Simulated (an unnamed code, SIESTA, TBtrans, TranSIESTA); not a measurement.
# Ir(111) with the stacking steps - -: electron transport, part 2 of 4

Which level of theory is enough for the transmission of Ir(111) with the stacking steps - -? The current runs along the third cell vector; the first and last atoms are layers of the leads.

SIESTA 5.4.2, TranSIESTA 5.4.2, TBtrans 5.4.2 and the unnamed code; PBE, numerical atomic orbitals (DZP), PseudoDojo norm-conserving files converted to PSML; other levels are named step by step (the session's first sound run).

So far. Step 2 (Bulk run of the lead): SIESTA lists orbital radii in bohr. The longest on the lead's atoms, 5.96 bohr, is 3.15 Å, so two such orbitals overlap up to 6.31 Å; the nearest atoms of layers two apart are 9.08 Å apart. The projectors of the pseudopotentials let the Hamiltonian reach a little farther than the overlap. Step 3 (Self-consistent junction, 0 V, case PBE, DZP): The open region is not held to a fixed charge; it ends 0.0011 electron over neutrality, which is small.

### 4. T(E) at 0 V, case PBE, DZP

This step: PBE, numerical atomic orbitals (DZP), PseudoDojo norm-conserving files converted to PSML; open system by non-equilibrium Green functions (TBtrans 5.4.2).

T(E) comes from the Green function of the saved Hamiltonian with both leads attached, energy by energy.

TBT.fdf

```
TS.Voltage 0 eV
%block TBT.k
  18 0 0 0.0
  0 18 0 0.0
  0 0 1 0.0
%endblock TBT.k
%block TBT.Contour.line
  from -1.02 eV to 1.02 eV
  delta 0.04 eV
  method mid-rule
%endblock TBT.Contour.line
TBT.T.Bulk true
TBT.DOS.Gf true
TBT.T.Eig 0
TBT.Elecs.Eta 0.0001 eV
%include DEV.fdf
```

Run with:

```
$ OMP_NUM_THREADS=1 mpirun -n 4 tbtrans TBT.fdf > dzp.tbt0.out
```

Numbers of over 12 decimals in the logs are rounded to 6 here.

The log of the run:

```text
[set-up: chosen lines alone; mixer, timer, moment and ruler lines and repeats of a warning are left out throughout]
                           *  WELCOME TO TBtrans  *
reinit: Reading from file TBT.fdf
reinit: System Label: DEV
tbt: Number of transport k-points = 164
tbt: Electronic temperature (reference)             =  300.0000 K
tbt: No applied bias
tbt:           >> Electrodes <<
tbt: >> Left
tbt:   Chemical shift                               =    0.000000 eV
tbt:   Electronic temperature                       =  300.000000 K
tbt:   Electrode self-energy imaginary Eta          =  0.1000E-03 eV
tbt: >> Right
tbt:   Chemical shift                               =    0.000000 eV
tbt:   Electronic temperature                       =  300.000000 K
tbt:   Electrode self-energy imaginary Eta          =  0.1000E-03 eV
ts:              >> TBtrans contour <<
 Left principal cell is perfect!
 Right principal cell is perfect!
Region (10): [A]-device
  [ 4 -- 13 ]
  [ 1 -- 3 ]
  [ 4 -- 5 ]
  [ 14 -- 16 ]
  [ 12 -- 13 ]
Region (6): [TRI] device region
tbt: Estimated file size of DEV.TBT.nc: 9.805 MB
[...]
Currents (ensure entire Fermi function window):
Left -> Right, V [V] / I [A]:  0.00000     V /  0.00000     A
Left -> Right, V [V] / P [W]:  0.00000     V /  0.00000     W
```

This step gave:

| Property | Result |
| --- | --- |
| transmission at the Fermi level | 1.411 |
| open channels of the lead | 1.690 |
| conductance | 1.398 G₀ |
| conductance per area | 1.67e15 S/m² |
| thermopower | -4.476 μV/K |

One spin. The transmission by energy, zero at the Fermi level:

energy (eV), transmission and a bar from the least value:
```
   -1.000       1.06 ########
   -0.920       1.07 #########
   -0.800       1.11 ##########
   -0.720       1.17 ############
   -0.640       1.21 ##############
   -0.600       1.19 #############
   -0.520       1.17 ############
   -0.440       1.13 ###########
   -0.320       1.19 #############
   -0.240       1.25 ################
   -0.160       1.25 ################
   -0.040       1.36 ####################
    0.000       1.41 ######################
    0.040       1.44 #######################
    0.160       1.53 ##########################
    0.240       1.53 ##########################
    0.320       1.52 ##########################
    0.440       1.63 ##############################
    0.520       1.52 ##########################
    0.600       1.49 #########################
    0.640       1.56 ############################
    0.720       1.36 ####################
    0.800       1.21 ##############
    0.920       0.96 ####
    1.000       0.84
```

At the mean Fermi level; k in fractions of b1, b2. Transmission by k, the first 40 of 164 rows:

```csv
k1,k2,weight,t
-0.4444,-1.69e-17,0.006173,1.805
-0.3889,-3.51e-17,0.006173,0.9989
-0.3333,6.09e-18,0.006173,1.634
-0.2778,7.66e-18,0.006173,1.915
-0.2222,-8.43e-18,0.006173,1.954
-0.1667,3.04e-18,0.006173,1.935
-0.1111,-4.21e-18,0.006173,1.869
-0.05556,-2.11e-18,0.006173,1.816
0,0,0.003086,1.847
0.5,3.82e-17,0.003086,1.951
-0.4444,0.05556,0.006173,1.415
-0.3889,0.05556,0.006173,0.9997
-0.3333,0.05556,0.006173,2.721
-0.2778,0.05556,0.006173,1.046
-0.2222,0.05556,0.006173,1.939
-0.1667,0.05556,0.006173,1.937
-0.1111,0.05556,0.006173,1.892
-0.05556,0.05556,0.006173,1.834
0,0.05556,0.006173,1.815
0.05556,0.05556,0.006173,1.815
0.1111,0.05556,0.006173,1.834
0.1667,0.05556,0.006173,1.892
0.2222,0.05556,0.006173,1.937
0.2778,0.05556,0.006173,1.939
0.3333,0.05556,0.006173,1.046
0.3889,0.05556,0.006173,2.721
0.4444,0.05556,0.006173,0.9997
0.5,0.05556,0.006173,1.415
-0.4444,0.1111,0.006173,0.9993
-0.3889,0.1111,0.006173,1.019
-0.3333,0.1111,0.006173,1.245
-0.2778,0.1111,0.006173,1.972
-0.2222,0.1111,0.006173,0.7153
-0.1667,0.1111,0.006173,1.929
-0.1111,0.1111,0.006173,1.908
-0.05556,0.1111,0.006173,1.892
0,0.1111,0.006173,1.869
0.05556,0.1111,0.006173,1.834
0.1111,0.1111,0.006173,1.869
0.1667,0.1111,0.006173,1.892
```

Mulliken DOS an atom, one spin over height of the atomic layer and energy from the Fermi level.

Ten even steps from '0' (0.30 states/eV) to '9' (0.94 states/eV), each cell a mean:
```
4332333223
7789876667
8887887789
9887887878
9877788899
7666666667
6566655556
5466655444
3355533223
6555555667
4334343333
2224221223
1324231111
0212120000
0212120101
1112111212
3222223435
4333333345
4433343333
2222222222
2111111121
2011101111
```
Columns: height of the atomic layer (Å) from 7.82 to 27.9; rows upwards: energy from the Fermi level (eV) from -1 to 1.

One spin. Open channels of the lead against energy, zero at the Fermi level:

energy (eV), open channels of the lead and a bar from the least value:
```
   -1.000       1.54 #############
   -0.920       1.48 ###########
   -0.880       1.50 ############
   -0.800       1.50 ############
   -0.720       1.54 #############
   -0.640       1.65 #################
   -0.600       1.63 ################
   -0.520       1.63 ################
   -0.440       1.52 ############
   -0.360       1.52 ############
   -0.320       1.47 ###########
   -0.240       1.45 ##########
   -0.160       1.45 ##########
   -0.120       1.45 ##########
   -0.040       1.58 ##############
    0.000       1.69 ##################
    0.040       1.69 ##################
    0.120       1.75 ####################
    0.160       1.87 ########################
    0.240       1.78 #####################
    0.320       1.71 ###################
    0.360       1.87 ########################
    0.440       1.99 ############################
    0.520       2.04 ##############################
    0.600       1.97 ############################
    0.640       2.02 #############################
    0.720       1.91 ##########################
    0.800       1.75 ####################
    0.880       1.56 ##############
    0.920       1.36 #######
    1.000       1.16
```

One spin; device region. Density of states, device against energy, zero at the Fermi level; read off at these points:

energy (eV), density of states, device (states/eV) and a bar from the least value:
```
   -1.000       3.91 ##
   -0.920       4.06 ##
   -0.880       4.16 ###
   -0.800       4.20 ###
   -0.720       4.81 #######
   -0.680       6.21 ##############
   -0.640       5.68 ###########
   -0.600       5.12 ########
   -0.520       5.14 ########
   -0.440       4.20 ###
   -0.360       3.95 ##
   -0.320       3.69 
   -0.240       3.61 
   -0.160       3.85 #
   -0.120       5.23 #########
   -0.040       4.72 ######
    0.000       5.34 ##########
    0.040       5.10 ########
    0.120       6.92 ##################
    0.160       6.85 ##################
    0.240       5.42 ##########
    0.320       6.65 #################
    0.360       6.53 ################
    0.440       7.34 ####################
    0.520       7.54 ######################
    0.600       8.85 #############################
    0.640       8.38 ##########################
    0.720       8.37 ##########################
    0.760       8.91 #############################
    0.800       8.22 #########################
    0.880       9.08 ##############################
    0.920       6.25 ##############
    1.000       4.31 ####
```

The conductance is 1.40 G0. By hand: With G0 = 2e²/h = 77.48 µS, G = 1.40 × 77.48 µS = 108 µS, a resistance of 9.23 kΩ a cell. Mott's formula S = −(π²k²T/3e) d ln T/dE has the factor 7.33 µV/K × eV at 300 K; T(−0.05 eV) = 1.348 and T(+0.05 eV) = 1.437 give a slope of 0.646 per eV and S ≈ -4.73 µV/K, against -4.48 from the full integral. Per area that is a resistance of 6.0e-4 Ω µm², or 0.0916 fΩ m² once the contact resistance of the lead's 1.650 channels (thermal mean) is taken off.

### 5. The same cell by plane waves

This step: PBE, plane waves with PAW; transmission by layers (unnamed code).

Plane waves have no basis tied to the atoms, so this run checks the orbital bases from outside. It uses PAW potentials and a periodic cell whose end atoms stand for the leads. Level: PBE, plane waves with PAW; transmission by layers.

input.yaml

```yaml
crystal:
  lattice:
    - [2.7365032432, 0.0, 0.0]
    - [1.3682516216, 2.3698813261, 0.0]
    - [0.0, 0.0, 35.7495286682]
  atoms:
    - { symbol: Ir, position: [0.0, 0.0, 0.03125] }
    - { symbol: Ir, position: [0.333333333, 0.333333333, 0.09375] }
    - { symbol: Ir, position: [0.666666667, 0.666666667, 0.15625] }
    - { symbol: Ir, position: [0.0, 0.0, 0.21875] }
    - { symbol: Ir, position: [0.333333333, 0.333333333, 0.28125] }
    - { symbol: Ir, position: [0.666666667, 0.666666667, 0.34375] }
    - { symbol: Ir, position: [0.333333333, 0.333333333, 0.40625] }
    - { symbol: Ir, position: [0.0, 0.0, 0.46875] }
    - { symbol: Ir, position: [0.333333333, 0.333333333, 0.53125] }
    - { symbol: Ir, position: [0.666666667, 0.666666667, 0.59375] }
    - { symbol: Ir, position: [0.0, 0.0, 0.65625] }
    - { symbol: Ir, position: [0.333333333, 0.333333333, 0.71875] }
    - { symbol: Ir, position: [0.666666667, 0.666666667, 0.78125] }
    - { symbol: Ir, position: [0.0, 0.0, 0.84375] }
    - { symbol: Ir, position: [0.333333333, 0.333333333, 0.90625] }
    - { symbol: Ir, position: [0.666666667, 0.666666667, 0.96875] }
kpoints:
  mp_grid: { grid: [10, 10, 1] }
hamiltonian:
  xc: pbe
scf:
  occupations: { method: fermi_dirac, width: 0.05 }
output:
  transmission: { leads: [[0, 3]], e_range: [-1.0, 1.0], de: 0.04, kmesh: [18, 18] }
  write_potential: true
  write_density: true
  volumetric_format: npy
```

Run with:

```
$ dft run input.yaml --threads 4 --pin off --max-ram 7168MiB --backend cpu --events-out ev --progress --plain --runs-dir out
```

The log of the run:

```text
Engine: dft, aarch64-unknown-linux-gnu
Pseudopotentials: kind: paw
Pseudopotential: Ir, paw, valence charge 17, recommended cutoff 420 eV (normal), Ir.paw
Functional definition: PBE
  parameter kappa = 0.804
  parameter beta = 0.066725
  exchange = pbe_x(kappa = kappa, mu = beta*pi^2/3)
  correlation = pbe_c(beta = beta)
Crystal: 16 atoms, lattice volume = 231.842 Å³
Basis set: ecut = 420 eV, 4529 PW (Γ)
Bands: 164, of which v1, the nominal top of the filled ones, is band 136 counted from 1 (135 counted from 0)
Symmetry: 12 space group operations
Space group: P-3m1 (ITA 164), of the structure as read, at distance tolerance 6.1e-5 Å
k-points: 14 of 100
Non-local potential: Ir, projectors of the file, l = 0: 3, l = 1: 2, l = 2: 2, l = 3: 1
PAW form: soft (Blöchl's): semilocal exchange-correlation on the pseudo side does not see the compensation charge
PAW one-centre angular grid: Ir, 590 points (default); XC on 64 Gauss nodes
Initial density: superposition of atomic densities (neutral atoms: chi_scale 0, normalization atom), corrected by the library's trained network
Initial wavefunctions: pseudopotential atomic-orbital guess
Functional: x = pbe(κ = 0.804, μ = 0.219515), c = pbe(β = 0.066725)
SCF iter   1: F=—  HF=-190964.927527 eV  |F-HF|=—  |Δ(HF+E_count)|=         —  Δρ=6.16e-3  dr2=1.94e0  ethr=1.77e-3  ⟨swp⟩=4.9  Hψ=7016  notcnv=0  defer=60
preconditioner: auto → Kerker (q_TF=auto, 2.802 Å⁻¹)  [metal: Δε(μ)=0.019 eV  Ē_g=6.986 eV  σ=0.050 eV  W_gap=0.09  n_scr=96 (ndim 8)  ℏωp=29.3 eV  f_vac=0.000  D(μ)=15.21/eV (n_scr^D=188)]
SCF iter   2: F=—  HF=-190964.941710 eV  |F-HF|=—  |Δ(HF+E_count)|=   1.42e-2  Δρ=3.42e-3  dr2=8.55e-1  ethr=7.15e-4  ⟨swp⟩=1.4  Hψ=2662  notcnv=0  defer=78
SCF iter   3: F=—  HF=-190964.944472 eV  |F-HF|=—  |Δ(HF+E_count)|=   2.76e-3  Δρ=5.11e-4  dr2=4.28e-2  ethr=3.14e-4  ⟨swp⟩=1.0  Hψ=2202  notcnv=0  defer=79
SCF iter   4: F=—  HF=-190964.944169 eV  |F-HF|=—  |Δ(HF+E_count)|=   3.03e-4  Δρ=1.76e-4  dr2=2.06e-3  ethr=1.57e-5  ⟨swp⟩=1.0  Hψ=2202  notcnv=0  defer=79
SCF iter   5: F=—  HF=-190964.944168 eV  |F-HF|=—  |Δ(HF+E_count)|=   1.30e-6  Δρ=3.92e-5  dr2=3.88e-5  ethr=7.59e-7  ⟨swp⟩=1.0  Hψ=2202  notcnv=0  defer=79
SCF iter   6: F=—  HF=-190964.944453 eV  |F-HF|=—  |Δ(HF+E_count)|=   2.85e-4  Δρ=7.67e-6  dr2=4.07e-7  ethr=1.43e-8  ⟨swp⟩=1.0  Hψ=2202  notcnv=0  defer=79
SCF iter   7: F=-190964.944453 eV  HF=-190964.944453 eV  |F-HF|=5.97e-8  |Δ(HF+E_count)|=   2.22e-8  Δρ=1.61e-6  dr2=6.37e-8  ethr=3.68e-11  ⟨swp⟩=6.9  Hψ=5352  notcnv=0
SCF 1 converged in 7 iterations: F = -190964.944453 eV  dr2 = 6.37e-8
  greatest PAW one-centre occupation: 1.000 electrons in one spin orbital (limit 2), on the Ir atom at site 15 (counted from 0), in its partial waves of l = 0
transmission: 241 of 2405 steps passed
transmission: 481 of 2405 steps passed
[...]
transmission: 2405 of 2405 steps passed
SCF converged after 7 iterations
Free energy (F): -190964.944453 eV
Harris-Foulkes:  -190964.944453 eV  (|F-HF|=5.97e-8)
Internal energy: -190964.815855 eV  (E = F + TS)
E sigma→0 (E₀):  -190964.880154 eV
Entropy (-TS):   -0.128598 eV (-8.037 meV/atom)
Fermi energy:    25.100855 eV
--- Per-component energies (eV) ---
  E_band       = -1497.860250
  E_kinetic    = 9959.242503
  E_local      = -17457.995484  (includes V_loc(G=0)·N_el)
  E_nonlocal   = 1160.227427
  E_hartree    = 6673.889860
  E_xc         = -4285.555672
  E_vxc        = -4798.982566  (∫ρ·V_xc dr)
  E_paw        = -147573.182420  (= ΣΔE_a)
  E_vpaw       = -3708.131418  (= ΣTr[D̂ρ^β])
  E_aug_tail   = 0.000860  (compensation charges beyond the density's cutoff)
  E_ewald      = -39441.442929
  E_smearing   = -0.128598  (= −TS)
  E_closure    = 0.000000  (closes the sum)
  Σ components = -190964.944453   (vs F -190964.944453, Δ=0.00e0)
--- Band table (eV; the first three rows and the last of 14) ---
  k-point 0: bands = [... 132 lower, 23.7864, 23.7950, 23.7950, 23.8613, 23.8613, 23.8704, 23.8704, 23.9017, ... 24 higher]
  k-point 1: bands = [... 132 lower, 23.4209, 23.4372, 23.5553, 23.6784, 23.7430, 23.8000, 23.9752, 23.9932, ... 24 higher]
  k-point 2: bands = [... 132 lower, 23.1926, 23.3556, 23.4913, 23.5264, 23.6382, 23.8801, 23.9808, 24.1684, ... 24 higher]
  k-point 13: bands = [... 132 lower, 25.2764, 25.4641, 25.4832, 25.5811, 25.6122, 25.6316, 25.6517, 25.6931, ... 24 higher]
--- Transmission ---
  basis      : 55 plane waves across, 65 finite elements along
  points     : 37, standing for a mesh of 18 x 18
  energies   : 51 from -1.000000 to 1.000000 eV about the Fermi level, 0.040000 eV apart; the leads are filled to 0.000000 eV, and channels, transmission and decay are at 0.000000 eV
  crystal 0  : Ir3, at the sites [0, 3], period 6.7030 Å, over 33.52 Å; its Hamiltonian steps by up to 2.9 meV
    offset         : up to 0.0000 Å between an atom of the period and one for which it stands
    channels       : 1.654321e0 a spin
    conductance    : none, the energies end too early or step too widely for 300 K: set another output.transmission.e_range or a lower de, or, where they end at an eighth of basis.ecutwfc, a higher one
  junction   : crystal 0 to crystal 0, -2.93 to 26.11 Å
    transmission   : 1.357948e0 a spin
    conductance    : none, the energies end too early or step too widely for 300 K: set another output.transmission.e_range or a lower de, or, where they end at an eighth of basis.ecutwfc, a higher one
```

The job ended after 55 s (4 threads; peak memory 1.1 GiB).

The column dr2 measures how far the density is from self-consistency, as an energy; F and HF (Harris–Foulkes) agree once it is small.

Numbers from this step:

```
free energy                     : -190964.9445 eV
transmission at the Fermi level : 1.358
```

One spin. Transmission against energy, zero at the Fermi level:

```csv
energy (eV),transmission
-1.000,1.04
-0.920,1.05
-0.880,1.07
-0.800,1.08
-0.720,1.13
-0.640,1.17
-0.600,1.16
-0.520,1.14
-0.440,1.12
-0.360,1.16
-0.320,1.18
-0.240,1.23
-0.160,1.21
-0.120,1.22
-0.040,1.33
0.000,1.36
0.040,1.40
0.120,1.45
0.160,1.50
0.240,1.47
0.320,1.52
0.360,1.57
0.400,1.58
0.440,1.58
0.520,1.52
0.600,1.45
0.640,1.59
0.720,1.48
0.800,1.28
0.880,1.17
0.920,1.02
1.000,0.849
```

One spin. Open channels of the lead against energy, zero at the Fermi level:

```csv
energy (eV),open channels of the lead
-1.000,1.5
-0.920,1.46
-0.880,1.5
-0.800,1.46
-0.720,1.49
-0.640,1.64
-0.600,1.62
-0.520,1.64
-0.440,1.47
-0.360,1.47
-0.320,1.45
-0.240,1.45
-0.160,1.41
-0.120,1.45
-0.040,1.56
0.000,1.65
0.040,1.69
0.120,1.75
0.160,1.88
0.240,1.71
0.320,1.73
0.360,1.82
0.440,1.95
0.520,1.99
0.600,1.90
0.640,2.02
0.720,2.01
0.800,1.78
0.880,1.69
0.920,1.47
1.000,1.14
```

The transmission at the Fermi level is 1.36.

At the Fermi level the transmission is 1.36.

(Part 2 of 4 ends here.)

[Logs are printed without paths, hosts, clocks, repeated set-up lines and the standing remarks that a program may print on its own settings, such as how far it seeks lower states.]

[Hosts, paths, dates, database ids (printed as entryN), source tags and the programs' standing remarks are cut or masked in the printed files.]

[The hand estimate by Mott's formula is printed only where it lies within 25 % of the full integral.]
